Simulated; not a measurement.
## dicyanoacetylene, between Au (111) faces with adatoms

Aim: how well does this molecule conduct, and through which levels?

Method: DFT PBE, plane waves, PAW; relaxation of a junction, electrodes held but for their tips, in the first sound run; inputs show where later runs differ.

## 1. Set-up

The cell holds 53 atoms: 47 Au, 2 N and 4 C. Its edges and angles: a = 8.825 Å, b = 8.825 Å, c = 25.102 Å, α = 90.0°, β = 90.0°, γ = 60.0°. Electrodes: Au (111) 3x3 face with an adatom; the apex atoms were set 11.027 Å apart; the free molecule is N#CC#CC#N. Regions: lower lead, 28 atoms (28 Au); bridge, 6 atoms (2 N and 4 C); upper lead, 19 atoms (19 Au). The structure is stacked along c, and the current runs across the ab planes.

## 2. Relaxing the junction

The bridge and the electrodes' tips relax, while 45 atoms stay at the lead's spacing, so that the ends still repeat as a lead.

input.yaml

```yaml
crystal:
  lattice:
    - [8.8246926292, 0.0, 0.0]
    - [4.4123463146, 7.6424079975, 0.0]
    - [0.0, 0.0, 25.1015055624]
  atoms:
    - { symbol: Au, position: [0.833333333, 0.833333333, 0.0] }
    - { symbol: Au, position: [0.833333333, 0.166666667, 0.0] }
    - { symbol: Au, position: [0.833333333, 0.5, 0.0] }
    - { symbol: Au, position: [0.166666667, 0.833333333, 0.0] }
    - { symbol: Au, position: [0.166666667, 0.166666667, 0.0] }
    - { symbol: Au, position: [0.166666667, 0.5, 0.0] }
    - { symbol: Au, position: [0.5, 0.833333333, 0.0] }
    - { symbol: Au, position: [0.5, 0.166666667, 0.0] }
    - { symbol: Au, position: [0.5, 0.5, 0.0] }
    - { symbol: Au, position: [0.944444444, 0.944444444, 0.095682592] }
    - { symbol: Au, position: [0.944444444, 0.277777778, 0.095682592] }
    - { symbol: Au, position: [0.944444444, 0.611111111, 0.095682592] }
    - { symbol: Au, position: [0.277777778, 0.944444444, 0.095682592] }
    - { symbol: Au, position: [0.277777778, 0.277777778, 0.095682592] }
    - { symbol: Au, position: [0.277777778, 0.611111111, 0.095682592] }
    - { symbol: Au, position: [0.611111111, 0.944444444, 0.095682592] }
    - { symbol: Au, position: [0.611111111, 0.277777778, 0.095682592] }
    - { symbol: Au, position: [0.611111111, 0.611111111, 0.095682592] }
    - { symbol: Au, position: [0.055555556, 0.055555556, 0.191365184] }
    - { symbol: Au, position: [0.055555556, 0.388888889, 0.191365184] }
    - { symbol: Au, position: [0.055555556, 0.722222222, 0.191365184] }
    - { symbol: Au, position: [0.388888889, 0.055555556, 0.191365184] }
    - { symbol: Au, position: [0.388888889, 0.388888889, 0.191365184] }
    - { symbol: Au, position: [0.388888889, 0.722222222, 0.191365184] }
    - { symbol: Au, position: [0.722222222, 0.055555556, 0.191365184] }
    - { symbol: Au, position: [0.722222222, 0.388888889, 0.191365184] }
    - { symbol: Au, position: [0.722222222, 0.722222222, 0.191365184] }
    - { symbol: Au, position: [0.5, 0.5, 0.280349995] }
    - { symbol: "N", position: [0.500000112, 0.500000012, 0.36858773] }
    - { symbol: C, position: [0.500000171, 0.500000018, 0.41478242] }
    - { symbol: C, position: [0.500000243, 0.500000008, 0.476100275] }
    - { symbol: C, position: [0.500000246, 0.500000014, 0.523899735] }
    - { symbol: C, position: [0.50000018, 0.500000017, 0.58521758] }
    - { symbol: "N", position: [0.500000118, 0.500000011, 0.63141227] }
    - { symbol: Au, position: [0.5, 0.5, 0.719650005] }
    - { symbol: Au, position: [0.277777778, 0.277777778, 0.808634816] }
    - { symbol: Au, position: [0.277777778, 0.611111111, 0.808634816] }
    - { symbol: Au, position: [0.277777778, 0.944444444, 0.808634816] }
    - { symbol: Au, position: [0.611111111, 0.277777778, 0.808634816] }
    - { symbol: Au, position: [0.611111111, 0.611111111, 0.808634816] }
    - { symbol: Au, position: [0.611111111, 0.944444444, 0.808634816] }
    - { symbol: Au, position: [0.944444444, 0.277777778, 0.808634816] }
    - { symbol: Au, position: [0.944444444, 0.611111111, 0.808634816] }
    - { symbol: Au, position: [0.944444444, 0.944444444, 0.808634816] }
    - { symbol: Au, position: [0.388888889, 0.388888889, 0.904317408] }
    - { symbol: Au, position: [0.388888889, 0.722222222, 0.904317408] }
    - { symbol: Au, position: [0.388888889, 0.055555556, 0.904317408] }
    - { symbol: Au, position: [0.722222222, 0.388888889, 0.904317408] }
    - { symbol: Au, position: [0.722222222, 0.722222222, 0.904317408] }
    - { symbol: Au, position: [0.722222222, 0.055555556, 0.904317408] }
    - { symbol: Au, position: [0.055555556, 0.388888889, 0.904317408] }
    - { symbol: Au, position: [0.055555556, 0.722222222, 0.904317408] }
    - { symbol: Au, position: [0.055555556, 0.055555556, 0.904317408] }
kpoints:
  mp_grid: { grid: [2, 2, 1] }
scf:
  occupations: { method: fermi_dirac, width: 0.1 }
hamiltonian:
  xc: pbe
relax:
  constraints:
    - { sites: [0, 1, 2, 3, 4, 5, 6, 7, 8, 9, 10, 11, 12, 13, 14, 15, 16, 17, 18, 19, 20, 21, 22, 23, 24, 25, 26, 35, 36, 37, 38, 39, 40, 41, 42, 43, 44, 45, 46, 47, 48, 49, 50, 51, 52] }
  f_tol: 0.05
  max_steps: 35
```

Started as:

```
dft run input.yaml --threads 4 --pin off --max-ram 16384MiB --backend cpu --events-out ev --progress --plain --runs-dir out
```

Numbers of over 12 decimals in the logs are rounded to 6 here.

The program printed:

```text
Warning: the atoms were moved onto the symmetric positions of the space group found under crystal.symmetry.tolerance 1.0e-5 (fractional; no operation is sought that the atoms, as they stand in a round, miss by more than twice it, and no atom is moved by as much as it), and the run uses the moved positions. Before a round's move an operation carried an atom to 4.10e-6 Å from where it should land, the largest such dist [...]
Engine: dft, aarch64-unknown-linux-gnu
Pseudopotentials: kind: paw
Pseudopotential: Au, paw, valence charge 19, recommended cutoff 420 eV (normal), Au.paw
Pseudopotential: N, paw, valence charge 5, recommended cutoff 420 eV (normal), N.paw
Pseudopotential: C, paw, valence charge 4, recommended cutoff 420 eV (normal), C.paw
Functional definition: PBE
  parameter kappa = 0.804
  parameter beta = 0.066725
  exchange = pbe_x(kappa = kappa, mu = beta*pi^2/3)
  correlation = pbe_c(beta = beta)
Crystal: 53 atoms, lattice volume = 1692.893 Å³
Basis set: ecut = 420 eV, 33149 PW (Γ), exchange–correlation on 120×120×360 points (8 copies of the dense FFT grid, shifted against one another)
Bands: 552, of which v1, the nominal top of the filled ones, is band 460 counted from 1 (459 counted from 0)
Symmetry: 12 space group operations
Space group: P-3m1 (ITA 164), of the structure as read, at distance tolerance 1.2e-4 Å
k-points: 2 of 4
Non-local potential: Au, projectors of the file, l = 0: 3, l = 1: 2, l = 2: 2, l = 3: 1
Non-local potential: N, projectors of the file, l = 0: 2, l = 1: 2, l = 2: 1
Non-local potential: C, projectors of the file, l = 0: 2, l = 1: 2, l = 2: 1
PAW form: soft (Blöchl's): semilocal exchange-correlation on the pseudo side does not see the compensation charge
PAW one-centre angular grid: Au, 590 points (default); XC on 64 Gauss nodes
PAW one-centre angular grid: N, 110 points (default); XC on 64 Gauss nodes
PAW one-centre angular grid: C, 110 points (default); XC on 64 Gauss nodes
Initial density: superposition of atomic densities (neutral atoms: chi_scale 0, normalization atom), corrected by the library's trained network
Initial wavefunctions: pseudopotential atomic-orbital guess
Functional: x = pbe(κ = 0.804, μ = 0.219515), c = pbe(β = 0.066725)
SCF iter   1: F=—  HF=-619776.397436 eV  |F-HF|=—  |Δ(HF+E_count)|=         —  Δρ=4.29e-3  dr2=1.91e0  ethr=1.77e-3  ⟨swp⟩=6.0  Hψ=4199  notcnv=0  defer=86
preconditioner: auto → LDOS  [metal: Δε(μ)=0.041 eV  Ē_g=8.763 eV  σ=0.100 eV  W_gap=0.10  n_scr=432 (ndim 8)  ℏωp=21.0 eV  f_vac=0.428  D(μ)=33.10/eV (n_scr^D=188)  β→1.0]
SCF iter   2: F=—  HF=-619779.303864 eV  |F-HF|=—  |Δ(HF+E_count)|=    2.91e0  Δρ=2.10e-2  dr2=8.29e1  ethr=2.08e-4  ⟨swp⟩=3.0  Hψ=2453  notcnv=0  defer=126  recentre
SCF iter   3: F=—  HF=-619776.316413 eV  |F-HF|=—  |Δ(HF+E_count)|=    2.99e0  Δρ=3.35e-3  dr2=1.29e0  ethr=2.08e-4  ⟨swp⟩=3.0  Hψ=1916  notcnv=0  defer=118
SCF iter   4: F=—  HF=-619776.103501 eV  |F-HF|=—  |Δ(HF+E_count)|=   2.13e-1  Δρ=1.94e-3  dr2=5.79e-1  ethr=1.40e-4  ⟨swp⟩=2.0  Hψ=1588  notcnv=0  defer=121
SCF iter   5: F=—  HF=-619776.030649 eV  |F-HF|=—  |Δ(HF+E_count)|=   7.29e-2  Δρ=1.65e-3  dr2=2.60e-1  ethr=6.30e-5  ⟨swp⟩=2.0  Hψ=1563  notcnv=0  defer=121
SCF iter   6: F=—  HF=-619776.002408 eV  |F-HF|=—  |Δ(HF+E_count)|=   2.82e-2  Δρ=6.20e-4  dr2=6.87e-2  ethr=2.83e-5  ⟨swp⟩=2.0  Hψ=1229  notcnv=0  defer=123
SCF iter   7: F=—  HF=-619775.996695 eV  |F-HF|=—  |Δ(HF+E_count)|=   5.71e-3  Δρ=8.74e-5  dr2=7.36e-4  ethr=7.47e-6  ⟨swp⟩=2.0  Hψ=1397  notcnv=0  defer=121
SCF iter   8: F=—  HF=-619775.998107 eV  |F-HF|=—  |Δ(HF+E_count)|=   1.41e-3  Δρ=6.13e-5  dr2=5.42e-4  ethr=8.01e-8  ⟨swp⟩=2.0  Hψ=1600  notcnv=0  defer=121
SCF iter   9: F=-619775.998067 eV  HF=-619775.998075 eV  |F-HF|=8.63e-6  |Δ(HF+E_count)|=   3.16e-5  Δρ=1.14e-5  dr2=9.95e-6  ethr=6.80e-9  ⟨swp⟩=3.0  Hψ=3191  notcnv=0
SCF 1 converged in 9 iterations: F = -619775.998067 eV  dr2 = 9.95e-6
  greatest PAW one-centre occupation: 1.000 electrons in one spin orbital (limit 2), on the Au atom at site 36 (counted from 0), in its partial waves of l = 0
relax step   1: F+E_penalty+E_count = -619775.99806686 eV  Δ(F+E_penalty+E_count) = +0.000e0 eV  max|allowed force component| = 7.482e0 eV/Å  Δτ_max = 0.0000 Å  (9 SCF iters, dr2 threshold 6.25e-5 eV, accepted)
Initial density: handed on by an earlier stage of this run
Initial wavefunctions: those handed on with the density
iter 1 solved again at ethr=2.11e-3 eV; its pass at ethr=3.10e-3 eV (dr2=1.94e1 eV) is discarded
SCF iter   1: F=—  HF=-619777.505941 eV  |F-HF|=—  |Δ(HF+E_count)|=         —  Δρ=1.21e-2  dr2=1.95e1  ethr=2.11e-3  ⟨swp⟩=1.0  Hψ=3470  notcnv=0  defer=97
preconditioner: auto → LDOS  [metal: Δε(μ)=0.099 eV  Ē_g=8.678 eV  σ=0.100 eV  W_gap=0.24  n_scr=432 (ndim 8)  ℏωp=21.0 eV  f_vac=0.427  D(μ)=36.06/eV (n_scr^D=224)  β→1.0]
SCF iter   2: F=—  HF=-619776.958037 eV  |F-HF|=—  |Δ(HF+E_count)|=   5.48e-1  Δρ=3.30e-3  dr2=3.38e-1  ethr=2.11e-3  ⟨swp⟩=2.0  Hψ=1574  notcnv=0  defer=97
SCF iter   3: F=—  HF=-619776.967237 eV  |F-HF|=—  |Δ(HF+E_count)|=   9.20e-3  Δρ=1.65e-3  dr2=1.16e-1  ethr=3.68e-5  ⟨swp⟩=2.0  Hψ=1869  notcnv=0  defer=111
SCF iter   4: F=—  HF=-619776.956964 eV  |F-HF|=—  |Δ(HF+E_count)|=   1.03e-2  Δρ=6.37e-4  dr2=2.95e-2  ethr=1.26e-5  ⟨swp⟩=2.0  Hψ=1413  notcnv=0  defer=111
SCF iter   5: F=—  HF=-619776.957462 eV  |F-HF|=—  |Δ(HF+E_count)|=   4.99e-4  Δρ=2.62e-4  dr2=6.68e-3  ethr=3.21e-6  ⟨swp⟩=2.0  Hψ=1553  notcnv=0  defer=111
SCF iter   6: F=—  HF=-619776.957234 eV  |F-HF|=—  |Δ(HF+E_count)|=   2.28e-4  Δρ=1.41e-4  dr2=1.59e-3  ethr=7.27e-7  ⟨swp⟩=2.0  Hψ=1578  notcnv=0  defer=111
SCF iter   7: F=—  HF=-619776.957261 eV  |F-HF|=—  |Δ(HF+E_count)|=   2.72e-5  Δρ=5.37e-5  dr2=1.54e-4  ethr=1.73e-7  ⟨swp⟩=2.0  Hψ=1528  notcnv=0  defer=111
SCF iter   8: F=-619776.957255 eV  HF=-619776.957245 eV  |F-HF|=9.52e-6  |Δ(HF+E_count)|=   1.59e-5  Δρ=1.20e-5  dr2=6.71e-6  ethr=1.09e-8  ⟨swp⟩=3.0  Hψ=3793  notcnv=0
SCF 2 converged in 8 iterations: F = -619776.957255 eV  dr2 = 6.71e-6
  greatest PAW one-centre occupation: 1.000 electrons in one spin orbital (limit 2), on the Au atom at site 39 (counted from 0), in its partial waves of l = 0
relax step   2: F+E_penalty+E_count = -619776.95725454 eV  Δ(F+E_penalty+E_count) = -9.592e-1 eV  max|allowed force component| = 3.617e0 eV/Å  Δτ_max = 0.1024 Å  (8 SCF iters, dr2 threshold 1.00e-4 eV, accepted)
iter 1 solved again at ethr=2.10e-3 eV; its pass at ethr=3.10e-3 eV (dr2=1.93e1 eV) is discarded
[...]
SCF 6 converged in 5 iterations: F = -619777.150441 eV  dr2 = 6.34e-8
relax step   6: F+E_penalty+E_count = -619777.15044090 eV  Δ(F+E_penalty+E_count) = -1.866e-4 eV  max|allowed force component| = 7.252e-3 eV/Å  Δτ_max = 0.0044 Å  (5 SCF iters, accepted)
SCF converged after 5 iterations
Free energy (F): -619777.150441 eV
Harris-Foulkes:  -619777.150441 eV  (|F-HF|=4.16e-8)
Internal energy: -619776.137154 eV  (E = F + TS)
E sigma→0 (E₀):  -619776.643797 eV
Entropy (-TS):   -1.013287 eV (-19.119 meV/atom)
Fermi energy:    7.591846 eV
--- Per-component energies (eV) ---
  E_band       = -21076.194531
  E_kinetic    = 28982.492322
  E_local      = -1121934.722878  (includes V_loc(G=0)·N_el)
  E_nonlocal   = 3704.582133
  E_hartree    = 549252.132608
  E_xc         = -10982.252944
  E_vxc        = -13261.200942  (∫ρ·V_xc dr)
  E_paw        = -456873.965841  (= ΣΔE_a)
  E_vpaw       = -17071.591683  (= ΣTr[D̂ρ^β])
  E_aug_tail   = 0.065792  (compensation charges beyond the density's cutoff)
  E_ewald      = 388075.531654
  E_smearing   = -1.013287  (= −TS)
  E_closure    = -0.000000  (closes the sum)
  Σ components = -619777.150441   (vs F -619777.150441, Δ=0.00e0)
--- Forces (eV/Å), atoms counted from 1 ---
  atom   1  Au    -0.00000000     0.00000000    -0.04125228
  atom   2  Au     0.00599121    -0.01037709    -0.00000000
  atom   3  Au     0.01198243     0.00000000    -0.00000000
  atom   4  Au    -0.00599121     0.01037709     0.00000000
  atom   5  Au    -0.00000000     0.00000000     0.04125228
  atom   6  Au    -0.01198243     0.00000000     0.00000000
  atom   7  Au     0.00599121     0.01037709     0.00000000
  atom   8  Au    -0.00599121    -0.01037709    -0.00000000
  atom   9  Au    -0.00000000     0.00000000     0.00000000
  atom  10  Au    -0.01600596    -0.00924105    -0.22549257
  atom  11  Au    -0.09438040     0.05449055    -0.15137622
  atom  12  Au    -0.00000000     0.01848210    -0.22549257
  atom  13  Au     0.00000000    -0.10898110    -0.15137622
  atom  14  Au     0.09438040     0.05449055    -0.15137622
  atom  15  Au     0.00010804    -0.00006238    -0.33276952
  atom  16  Au     0.01600596    -0.00924105    -0.22549257
  atom  17  Au     0.00000000     0.00012476    -0.33276952
  atom  18  Au    -0.00010804    -0.00006238    -0.33276952
  atom  19  Au     0.00121747     0.00070291     0.11431263
  atom  20  Au    -0.00000000    -0.00140582     0.11431263
  atom  21  Au    -0.06691443     0.03863306     0.14457994
  atom  22  Au    -0.00121747     0.00070291     0.11431263
  atom  23  Au    -0.01394901    -0.00805346     0.47967643
  atom  24  Au     0.00000000     0.01610693     0.47967643
  atom  25  Au     0.00000000    -0.07726613     0.14457994
  atom  26  Au     0.01394901    -0.00805346     0.47967643
  atom  27  Au     0.06691443     0.03863306     0.14457994
  atom  28  Au    -0.00000000    -0.00000000    -0.00494150
  atom  29  N      0.00000000     0.00000000    -0.00207485
  atom  30  C      0.00000000     0.00000000    -0.00054530
  atom  31  C      0.00000000     0.00000000     0.00725204
  atom  32  C      0.00000000    -0.00000000    -0.00725204
  atom  33  C      0.00000000     0.00000000     0.00054530
  atom  34  N     -0.00000000     0.00000000     0.00207485
  atom  35  Au    -0.00000000    -0.00000000     0.00494150
  atom  36  Au    -0.06691443    -0.03863306    -0.14457994
  atom  37  Au    -0.01394901     0.00805346    -0.47967643
  atom  38  Au     0.00000000     0.07726613    -0.14457994
  atom  39  Au    -0.00000000    -0.01610693    -0.47967643
  atom  40  Au     0.01394901     0.00805346    -0.47967643
  atom  41  Au     0.00121747    -0.00070291    -0.11431263
  atom  42  Au     0.06691443    -0.03863306    -0.14457994
  atom  43  Au    -0.00000000     0.00140582    -0.11431263
  atom  44  Au    -0.00121747    -0.00070291    -0.11431263
  atom  45  Au     0.00010804     0.00006238     0.33276952
  atom  46  Au    -0.00000000    -0.00012476     0.33276952
  atom  47  Au    -0.01600596     0.00924105     0.22549257
  atom  48  Au    -0.00010804     0.00006238     0.33276952
  atom  49  Au    -0.09438040    -0.05449055     0.15137622
  atom  50  Au     0.00000000     0.10898110     0.15137622
  atom  51  Au     0.00000000    -0.01848210     0.22549257
  atom  52  Au     0.09438040    -0.05449055     0.15137622
  atom  53  Au     0.01600596     0.00924105     0.22549257
  max |Σ_I F_I| component: 5.55e-17 eV/Å
--- Relaxed structure (6 steps of the walk, 6 accepted, 0 SCFs on fresh bases) ---
  F+E_penalty+E_count = -619777.15044090 eV   max|allowed force component| = 7.252e-3 eV/Å
  atoms:
    - { symbol: Au, position: [0.833333, 0.833333, -4.7524877099832886e-17] }
    - { symbol: Au, position: [0.833333, 0.166667, -4.7524877099832886e-17] }
    - { symbol: Au, position: [0.833333, 0.500000, -4.7524877099832886e-17] }
    - { symbol: Au, position: [0.166666667, 0.833333, -4.7524877099832886e-17] }
    - { symbol: Au, position: [0.166667, 0.166667, -4.7524877099832886e-17] }
    - { symbol: Au, position: [0.166667, 0.500000, -4.7524877099832886e-17] }
    - { symbol: Au, position: [0.5, 0.833333, -4.7524877099832886e-17] }
    - { symbol: Au, position: [0.500000, 0.166667, -4.7524877099832886e-17] }
    - { symbol: Au, position: [0.5, 0.500000, -4.7524877099832886e-17] }
    - { symbol: Au, position: [0.944444, 0.944444, 0.095683] }
    - { symbol: Au, position: [0.944444, 0.277778, 0.095683] }
    - { symbol: Au, position: [0.944444, 0.611111, 0.095683] }
    - { symbol: Au, position: [0.277778, 0.944444, 0.095683] }
    - { symbol: Au, position: [0.277778, 0.277778, 0.095683] }
    - { symbol: Au, position: [0.277777778, 0.611111, 0.095683] }
    - { symbol: Au, position: [0.611111, 0.944444, 0.095683] }
    - { symbol: Au, position: [0.611111, 0.277778, 0.095683] }
    - { symbol: Au, position: [0.611111, 0.611111, 0.095683] }
    - { symbol: Au, position: [0.055556, 0.055556, 0.191365] }
    - { symbol: Au, position: [0.055556, 0.388889, 0.191365] }
    - { symbol: Au, position: [0.055556, 0.722222222, 0.191365] }
    - { symbol: Au, position: [0.388889, 0.055556, 0.191365] }
    - { symbol: Au, position: [0.388889, 0.388889, 0.191365] }
    - { symbol: Au, position: [0.388889, 0.722222222, 0.191365] }
    - { symbol: Au, position: [0.722222222, 0.055556, 0.191365] }
    - { symbol: Au, position: [0.722222, 0.388889, 0.191365] }
    - { symbol: Au, position: [0.722222, 0.722222222, 0.191365] }
    - { symbol: Au, position: [0.5, 0.500000, 0.282994] }
    - { symbol: N, position: [0.5, 0.500000, 0.373720] }
    - { symbol: C, position: [0.5, 0.500000, 0.421028] }
    - { symbol: C, position: [0.5, 0.500000, 0.475108] }
    - { symbol: C, position: [0.500000, 0.500000, 0.524892] }
    - { symbol: C, position: [0.5, 0.500000, 0.578972] }
    - { symbol: N, position: [0.5, 0.500000, 0.626280] }
    - { symbol: Au, position: [0.5, 0.500000, 0.717006] }
    - { symbol: Au, position: [0.277778, 0.277778, 0.808635] }
    - { symbol: Au, position: [0.277777778, 0.611111, 0.808635] }
    - { symbol: Au, position: [0.277778, 0.944444, 0.808635] }
    - { symbol: Au, position: [0.611111, 0.277778, 0.808635] }
    - { symbol: Au, position: [0.611111, 0.611111, 0.808635] }
    - { symbol: Au, position: [0.611111, 0.944444, 0.808635] }
    - { symbol: Au, position: [0.944444, 0.277778, 0.808635] }
    - { symbol: Au, position: [0.944444, 0.611111, 0.808635] }
    - { symbol: Au, position: [0.944444, 0.944444, 0.808635] }
    - { symbol: Au, position: [0.388889, 0.388889, 0.904317] }
    - { symbol: Au, position: [0.388889, 0.722222222, 0.904317] }
    - { symbol: Au, position: [0.388889, 0.055556, 0.904317] }
    - { symbol: Au, position: [0.722222, 0.388889, 0.904317] }
    - { symbol: Au, position: [0.722222, 0.722222222, 0.904317] }
    - { symbol: Au, position: [0.722222222, 0.055556, 0.904317] }
    - { symbol: Au, position: [0.055556, 0.388889, 0.904317] }
    - { symbol: Au, position: [0.055556, 0.722222222, 0.904317] }
    - { symbol: Au, position: [0.055556, 0.055556, 0.904317] }
```

It took 4.4 min on 4 threads of Arm Neoverse V1, shared host; peak memory 6.7 GiB.

This run has no spin polarisation although its electron count is odd.

Step by step:

```
step  energy less that of the first step (eV)  largest force component (eV/Å)
   1                                   0.0000                          7.4823
   2                                  -0.9592                          3.6174
   3                                  -1.1281                          1.1980
   4                                  -1.1513                          0.1621
   5                                  -1.1522                          0.1017
   6                                  -1.1524                          0.0073
```

Forces are held to the 12 operations that the run works with; a distortion that breaks them can't arise in this run.

The atoms that moved most (Å):

```
atom     dx     dy      dz  length
 C33  0.000  0.000  -0.157   0.157
 C30  0.000  0.000   0.157   0.157
 N34  0.000  0.000  -0.129   0.129
 N29  0.000  0.000   0.129   0.129
Au28  0.000  0.000   0.066   0.066
Au35  0.000  0.000  -0.066   0.066
 C31  0.000  0.000  -0.025   0.025
 C32  0.000  0.000   0.025   0.025
```

This step gave:

```
energy at zero smearing : -619776.6438 eV
```

The largest force component on a free atom ends at 0.007 eV/Å, under the limit of 0.05. The apex atoms end 10.89 Å apart, and their nearest bridge atoms lie at 2.28 Å (Au–N) and 2.28 Å (Au–N).

(Part 1 of 3 ends here.)

[Logs are printed without paths, hosts, clocks, repeated set-up lines and the standing remarks that a program may print on its own settings, such as how far it seeks lower states.]

[Hosts, paths, dates, database ids (printed as entryN), source tags and the programs' standing remarks are cut or masked in the printed files.]
